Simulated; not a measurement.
# YPdO2 in the infinite layer structure: parallel and opposed starts

Several magnetic starts are tried on YPdO2 in the infinite layer structure.

Program: an electronic-structure code. Level of theory: PBEsol with U = 2.2 eV on Pd d, ortho-atomic projectors; plane waves, U on orthogonalised atomic orbitals unless named otherwise, collinear spin, no spin–orbit coupling. Results are calculated unless marked as measured.

This is a report of a sequence of runs, with most program output left out.

### 1. The starting structure

Symmetry: P4/mmm, No. 123, tetragonal system. The conventional cell has a = 4.127 Å, b = 4.127 Å, c = 3.096 Å, α = 90.00°, β = 90.00°, γ = 90.00°. Nearest to Y lie 8 O at 2.58 Å. Pd has 4 O at 2.06 Å nearest. O has 2 Pd at 2.06 Å and 4 Y at 2.58 Å nearest. infinite layer prototype, lattice guessed from radii. Farther neighbours and most contacts between anions are not listed.

This cell was built for the study (infinite layer prototype, lattice guessed from radii), not taken from an experiment; the compound need not form in this structure.

The cell was relaxed beforehand under PBE with U = 2.3 eV on Pd d, ortho-atomic projectors, from parallel moments.

### 2. A first run with parallel moments

One run in the crystal's own cell, under PBEsol with U = 2.2 eV on Pd d, ortho-atomic projectors, shows which elements keep a moment. Transition or f elements with 0.3 μB or more enter the spin model; moments induced on other atoms do not.

input.yaml

```yaml
crystal:
  lattice:
    - [4.126748644, 0.0, 0.0]
    - [0.0, 4.126748644, 0.0]
    - [0.0, 0.0, 3.09603404]
  atoms:
    - { symbol: "Y", position: [0.5, 0.5, 0.5] }
    - { symbol: Pd, position: [0.0, 0.0, 0.0], spin: 1.0 }
    - { symbol: O, position: [0.5, 0.0, 0.0] }
    - { symbol: O, position: [0.0, 0.5, 0.0] }
magnetization:
  spin_polarized: true
kpoints:
  mp_grid: { grid: [6, 6, 8] }
hamiltonian:
  xc: pbesol
  hubbard:
    sites: [{ species: Pd, l: d, u_eff: 2.2 }]
    projectors: ortho-atomic
scf:
  occupations: { method: fermi_dirac, width: 0.05 }
output:
  eigenvalues: true
```

Command:

```
$ dft run input.yaml --threads 4 --pin off --max-ram 8192MiB --backend cpu --events-out ev --progress --plain --runs-dir out
```

Elapsed: 3.4 s, on 4 threads of Arm Neoverse V2, shared host; peak memory 0.43 GiB; 11 s of CPU time.

No atom keeps a moment above 0.05 μB.

The run ends non-magnetic; no element reaches 0.3 μB.

### 3. Parallel start

The parallel start is run again with a narrower occupation width, which is kinder to small moments.

Edit input.yaml of step 2 so:

```diff
@@ -20,3 +20,3 @@
 scf:
-  occupations: { method: fermi_dirac, width: 0.05 }
+  occupations: { method: fermi_dirac, width: 0.04 }
 output:
```

Elapsed: 2.9 s, on 4 threads; peak memory 0.43 GiB.

No atom keeps a moment above 0.05 μB.

The run ends non-magnetic.

### 4. Compensated q=(0,1/2,0) +− start

Some crystals lose a parallel moment but keep an opposed one, so this pattern is tried.

input.yaml, the sections that differ from step 3:

```yaml
crystal:
  lattice:
    - [4.126748644, 0.0, 0.0]
    - [0.0, 8.253497288, 0.0]
    - [0.0, 0.0, 3.09603404]
  atoms:
    - { symbol: "Y", position: [0.5, 0.25, 0.5] }
    - { symbol: "Y", position: [0.5, 0.75, 0.5] }
    - { symbol: Pd, position: [0.0, 0.0, 0.0], spin: 1.0 }
    - { symbol: Pd, position: [0.0, 0.5, 0.0], spin: -1.0 }
    - { symbol: O, position: [0.5, 0.0, 0.0] }
    - { symbol: O, position: [0.5, 0.5, 0.0] }
    - { symbol: O, position: [0.0, 0.25, 0.0] }
    - { symbol: O, position: [0.0, 0.75, 0.0] }
kpoints:
  mp_grid: { grid: [6, 3, 8] }
output:
  eigenvalues: true
  write_density: true
  write_potential: true
  elf: true
  volumetric_format: npy
# magnetization, hamiltonian, scf: as in step 3
```

Wall time 5.7 s (4 threads); peak memory 0.69 GiB.

No atom keeps a moment above 0.05 μB.

The run ends non-magnetic.

### 5. Compensated q=(1/2,1/2,0) +− start

This run holds the same structure in another cell (a 4.127 → 8.253 Å, b 8.253 → 5.836 Å, γ 90.0 → 45.0°).

input.yaml, the sections that differ from step 4:

```yaml
crystal:
  lattice:
    - [8.253497288, 0.0, 0.0]
    - [4.126748644, 4.126748644, 0.0]
    - [0.0, 0.0, 3.09603404]
  atoms:
    - { symbol: "Y", position: [0.0, 0.5, 0.5] }
    - { symbol: "Y", position: [0.5, 0.5, 0.5] }
    - { symbol: Pd, position: [0.0, 0.0, 0.0], spin: 1.0 }
    - { symbol: Pd, position: [0.5, 0.0, 0.0], spin: -1.0 }
    - { symbol: O, position: [0.25, 0.0, 0.0] }
    - { symbol: O, position: [0.75, 0.0, 0.0] }
    - { symbol: O, position: [0.75, 0.5, 0.0] }
    - { symbol: O, position: [0.25, 0.5, 0.0] }
kpoints:
  mp_grid: { grid: [6, 6, 8] }
output:
  eigenvalues: true
# magnetization, hamiltonian, scf: as in step 4
```

It took 38 s on 4 threads; peak memory 1.7 GiB; 2.5 min of CPU time.

No atom keeps a moment above 0.05 μB.

The run ends non-magnetic.

### 6. Outcome

```
start “parallel +”                   : non-magnetic
start “compensated q=(0,1/2,0) +−”   : non-magnetic
start “compensated q=(1/2,1/2,0) +−” : non-magnetic
```

**Reading.** YPdO2 in the infinite layer structure keeps no moment at this level from any start that finished. The cell was built from a prototype and relaxed; a distortion that needs a larger cell, or another structure that the compound may prefer, is not captured.

[Logs and program files are shortened in this print: banners, set-up blocks, solver, clock and traceback lines can be left out without a mark of their own.]

[Logs are printed without paths, hosts, clocks, repeated set-up lines and the standing remarks that a program may print on its own settings, such as how far it seeks lower states.]

[Hosts, paths, dates, database ids (printed as entryN), source tags and the programs' standing remarks are cut or masked in the printed files.]

[Where a cell is said to come from a database of computed structures, the database is the Materials Project.]
